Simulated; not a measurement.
**What other settings do to the phonons of ZrGe (model cell, started as zinc blende)**

Aim: a phonon run on ZrGe (model cell, started as zinc blende) at the usual settings, then tests of other inputs against it.

Main program and level: unnamed code; DFT LDA, scalar-relativistic, plane waves, PAW.

Most raw output is cut from this account.

The structure was built from a prototype and need not be the compound's stable phase.

In doubt: the program warns that the response may not be converged on this k-mesh (steps 3, 5, 6), which bears on dielectric and field responses.

### 1. Set-up

It takes space group F-43m (No. 216, cubic). Conventional cell: a = 5.999 Å, b = 5.999 Å, c = 5.999 Å, α = 90.00°, β = 90.00°, γ = 90.00°. Zr has 4 Ge at 2.60 Å nearest. Nearest to Ge lie 4 Zr at 2.60 Å. Farther neighbours are not listed.

### 2. Modes at Γ

The cell comes from relaxations at this level that are not shown. The zone centre comes first: it holds the modes that light can see, as far as symmetry allows. No field response is asked, and the gap on the mesh is small against the smearing.

Contents of input.yaml:

```yaml
crystal:
  lattice:
    - [0.0, 2.9992550633, 2.9992550633]
    - [2.9992550633, 0.0, 2.9992550633]
    - [2.9992550633, 2.9992550633, 0.0]
  atoms:
    - { symbol: Zr, position: [0.0, 0.0, 0.0] }
    - { symbol: Ge, position: [0.25, 0.25, 0.25] }
kpoints:
  mp_grid: { grid: [12, 12, 12] }
hamiltonian:
  xc: lda
scf:
  occupations: { method: gaussian, width: 0.1 }
output:
  eigenvalues: true
phonons:
  method: dfpt
```

Command:

```console
$ dft run input.yaml --threads 4 --pin off --max-ram 7168MiB --backend cpu --events-out ev --progress --plain --runs-dir out
```

Wall time 14 s (4 threads of Arm Neoverse V1, shared host); peak memory 0.74 GiB.

Numbers from this step:

* volume per atom: 26.98 Å³
* gap on the k-mesh: 0.03306 eV
* sum-rule residual before enforcement: 5.87e-5 eV/Å²
* point group: -43m
* highest optical mode at the zone centre (no LO-TO term): 226.4 cm⁻¹
* lowest optical zone-centre mode: 226.4 cm⁻¹

Without the LO-TO term. Patterns of degenerate modes are one choice out of their space. The modes at Γ (shares of kinetic energy by element, %):

```tsv
mode	frequency (cm⁻¹)	symmetry	Zr %	Ge %
1	0.0	acoustic	56	44
2	0.0	acoustic	56	44
3	0.0	acoustic	56	44
4	226.4	T2	44	56
5	226.4	T2	44	56
6	226.4	T2	44	56
```

Displacements in mode 5 (226.4 cm⁻¹), the largest set to 1:
```
Zr1 -0.80  0.00  0.00
Ge2  1.00  0.00  0.00
```

Before it was imposed, the acoustic sum rule was missed by 5.9e-5 eV/Å². Small misses are needed for a sound result but don't prove that mesh and cutoff are converged. The lowest optical mode is real, 226 cm⁻¹.

### 3. Phonons on a q mesh

Stability and thermal properties need the whole zone. Linear response on a 4×4×4 q mesh gives force constants as far as a supercell of that size would.

Edit input.yaml of step 2 so:

```diff
@@ -18 +18,8 @@
   method: dfpt
+  qmesh: [4, 4, 4]
+  temperatures: { t_max: 1000, t_step: 50 }
+  qpath:
+    path:
+      - [[0.0, 0.0, 0.0], [-0.5, -0.5, 0.0], [-0.375, -0.375, 0.25]]
+      - [[-0.375, 0.0, 0.375], [0.0, 0.0, 0.0], [0.0, 0.0, 0.5], [-0.5, -0.25, 0.25], [-0.5, -0.5, 0.0]]
+    npoints: 10
```

The job ended after 8.1 min (4 threads; peak memory 3.6 GiB).

Numbers from this step:

```
sum-rule residual before enforcement                    : 5.38e-5 eV/Å²
lowest frequency on the path                            : -36.94 cm⁻¹
highest frequency on the path or at a solved wavevector : 246 cm⁻¹
lowest mode on the q mesh (acoustic modes at Γ apart)   : -36.94 cm⁻¹
```

Frequencies (cm⁻¹) solved at each irreducible wavevector; negative means imaginary. Frequencies by wavevector, by row:

```tsv
q in reciprocal lattice units	star	mode 1	mode 2	mode 3	mode 4	mode 5	mode 6
0 0 0	1	0	0	0	226.4	226.4	226.4
0 0 0.25	8	-22.4	-22.4	82.2	233.2	233.2	244.5
0 0 -0.5	4	-19.7	-19.7	122.2	227.5	238	238
0 0.25 0.25	6	-28.2	-28.2	90	224.7	224.7	239.3
0 0.25 -0.5	24	-30.3	-21.8	142.6	215.6	224.9	228.9
0 0.25 -0.25	12	-22.4	-17.5	126.8	221.1	227.7	233.8
0 -0.5 -0.5	3	-27.9	-27.9	162.5	190.3	216.5	216.5
0.25 -0.5 -0.25	6	-36.9	-30.4	166.8	196.6	211.8	225.1
```

Symmetry leaves 8 wavevectors to solve. The lowest mode among them, the acoustic zeros apart, lies at q = (0.25, -0.5, -0.25) and is imaginary, 36.9i cm⁻¹, so the energy falls along it.

### 4. Test: Anderson mixing at beta 1.5

The change under test: Anderson mixing at beta 1.5. Strong mixing can keep the SCF from settling. Against the base run the input also has no q mesh and a cap on SCF iterations.

input.yaml, the sections that differ from step 3:

```yaml
scf:
  occupations: { method: gaussian, width: 0.1 }
  max_iter: 90
  mixing: { algorithm: anderson, beta: 1.5, ndim: 1, preconditioner: none }
phonons:
  method: dfpt
# crystal, kpoints, hamiltonian, output: as in step 3
```

The job ended after 0.03 s (4 threads; peak memory 0.031 GiB).

The input was rejected at the start.

The program's message: “Error: invalid value for `scf.mixing.beta`: must be finite and in (0, 1]; got 1.5”

The fault put into the input: mixing far too strong.

### 5. Test: response accuracy high

The change under test: response accuracy high. The key sets when the response loops end. Against the base run the input also has a 2×2×2 q mesh.

input.yaml, the sections that differ from step 4:

```yaml
scf:
  occupations: { method: gaussian, width: 0.1 }
phonons:
  method: dfpt
  qmesh: [2, 2, 2]
  temperatures: { t_max: 1000, t_step: 50 }
  qpath:
    path:
      - [[0.0, 0.0, 0.0], [-0.5, -0.5, 0.0], [-0.375, -0.375, 0.25]]
      - [[-0.375, 0.0, 0.375], [0.0, 0.0, 0.0], [0.0, 0.0, 0.5], [-0.5, -0.25, 0.25], [-0.5, -0.5, 0.0]]
    npoints: 10
  response_accuracy: high
# crystal, kpoints, hamiltonian, output: as in step 4
```

Elapsed: 3.1 min, on 4 threads; peak memory 2.2 GiB.

Numbers from this step:

```
sum-rule residual before enforcement                    : 6.09e-5 eV/Å²
miss of the charge sum rule                             : 5.92e-6 e
lowest frequency on the path                            : -27.91 cm⁻¹
highest frequency on the path or at a solved wavevector : 242.8 cm⁻¹
mean high-frequency dielectric constant                 : 109.4
largest Born charge (third of the trace)                : 6.101 e
top of the zone-centre spectrum with the field          : 242.8 cm⁻¹
lowest mode on the q mesh (acoustic modes at Γ apart)   : -27.91 cm⁻¹
```

Frequencies (cm⁻¹) solved at each irreducible wavevector; negative means imaginary. Frequencies by wavevector, by row:

```tsv
q in reciprocal lattice units	star	mode 1	mode 2	mode 3	mode 4	mode 5	mode 6
0 0 0	1	0	0	0	226.4	226.4	226.4
0 0 -0.5	4	-19.7	-19.7	122.2	227.5	238	238
0 -0.5 -0.5	3	-27.9	-27.9	162.5	190.3	216.5	216.5
```

Without the LO-TO term. Patterns of degenerate modes are one choice out of their space. The modes at Γ (shares of kinetic energy by element, %):

```tsv
mode	frequency (cm⁻¹)	symmetry	Zr %	Ge %
1	0.0	acoustic	56	44
2	0.0	acoustic	56	44
3	0.0	acoustic	56	44
4	226.4	T2	44	56
5	226.4	T2	44	56
6	226.4	T2	44	56
```

With response accuracy high the modes at Γ move by less than 0.1 cm⁻¹.

### 6. Test: Methfessel-Paxton smearing 0.05 eV

The change under test: Methfessel-Paxton smearing 0.05 eV. Smearing changes how the states near the Fermi level or the gap screen a displacement. Against the base run the input also has a 2×2×2 q mesh.

Edit input.yaml of step 5 so:

```diff
@@ -13,3 +13,3 @@
 scf:
-  occupations: { method: gaussian, width: 0.1 }
+  occupations: { method: methfessel_paxton, width: 0.05 }
 output:
@@ -25,2 +25 @@
     npoints: 10
-  response_accuracy: high
```

It took 2.9 min on 4 threads; peak memory 2.2 GiB.

Numbers from this step:

```yaml
gap_on_the_k_mesh: 0.03229 eV
sum_rule_residual_before_enforcement: 1.73e-5 eV/Å²
miss_of_the_charge_sum_rule: 5.91e-6 e
lowest_frequency_on_the_path: -31.60 cm⁻¹
highest_frequency_on_the_path_or_at_a_solved_wavevector: 239.5 cm⁻¹
highest_optical_mode_at_the_zone_centre_no_lo_to_term: 222.9 cm⁻¹
lowest_optical_zone_centre_mode: 222.9 cm⁻¹
top_of_the_zone_centre_spectrum_with_the_field: 239.5 cm⁻¹
lowest_mode_on_the_q_mesh_acoustic_modes_at_gamma_apart: -31.6 cm⁻¹
```

Frequencies (cm⁻¹) solved at each irreducible wavevector; negative means imaginary. Frequencies by wavevector, by row:

```tsv
q in reciprocal lattice units	star	mode 1	mode 2	mode 3	mode 4	mode 5	mode 6
0 0 0	1	0	0	0	222.9	222.9	222.9
0 0 -0.5	4	-19.3	-19.3	122.4	227.8	238	238
0 -0.5 -0.5	3	-31.6	-31.6	160.2	186.8	213.9	213.9
```

Without the LO-TO term. Patterns of degenerate modes are one choice out of their space. The modes at Γ (shares of kinetic energy by element, %):

```tsv
mode	frequency (cm⁻¹)	symmetry	Zr %	Ge %
1	0.0	acoustic	56	44
2	0.0	acoustic	56	44
3	0.0	acoustic	56	44
4	222.9	T2	44	56
5	222.9	T2	44	56
6	222.9	T2	44	56
```

With Methfessel-Paxton smearing 0.05 eV the modes at Γ move by up to 3.5 cm⁻¹.

### 7. Outcome

```json
{"highest optical mode at the zone centre (no LO-TO term), base": "226 cm⁻¹", "lowest optical zone-centre mode, base": "226 cm⁻¹", "highest optical mode at the zone centre (no LO-TO term), response accuracy high": "226 cm⁻¹", "lowest optical zone-centre mode, response accuracy high": "226 cm⁻¹", "highest optical mode at the zone centre (no LO-TO term), Methfessel-Paxton smearing 0.05 eV": "223 cm⁻¹", "lowest optical zone-centre mode, Methfessel-Paxton smearing 0.05 eV": "223 cm⁻¹"}
```

Of the tests that ran, the largest move (3.5 cm⁻¹) comes with Methfessel-Paxton smearing 0.05 eV. With Anderson mixing at beta 1.5 the run was refused at the start: mixing far too strong. With response accuracy high the modes at Γ move by less than 0.1 cm⁻¹. With Methfessel-Paxton smearing 0.05 eV the modes at Γ move by up to 3.5 cm⁻¹. The base run itself has imaginary modes: it ran to its end, but the structure is not a minimum. With no gap, or one that is small against the smearing, the frequencies hang on the k mesh and the smearing, most of all near Kohn anomalies. The program warns that the interpolation holds no quadrupole term, so branches close to Γ can be off in this crystal. In at least one run the field response is not settled by the k meshes in reach, so its dielectric tensor, Born charges and longitudinal modes are rough. The starting cell was built on a prototype and not taken from a measurement, so the phase need not exist. These are harmonic frequencies at zero temperature: anharmonic shifts, linewidths and thermal expansion are left out.

[Logs are printed without paths, hosts, clocks, repeated set-up lines and the standing remarks that a program may print on its own settings, such as how far it seeks lower states.]

[Hosts, paths, dates, database ids (printed as entryN), source tags and the programs' standing remarks are cut or masked in the printed files.]
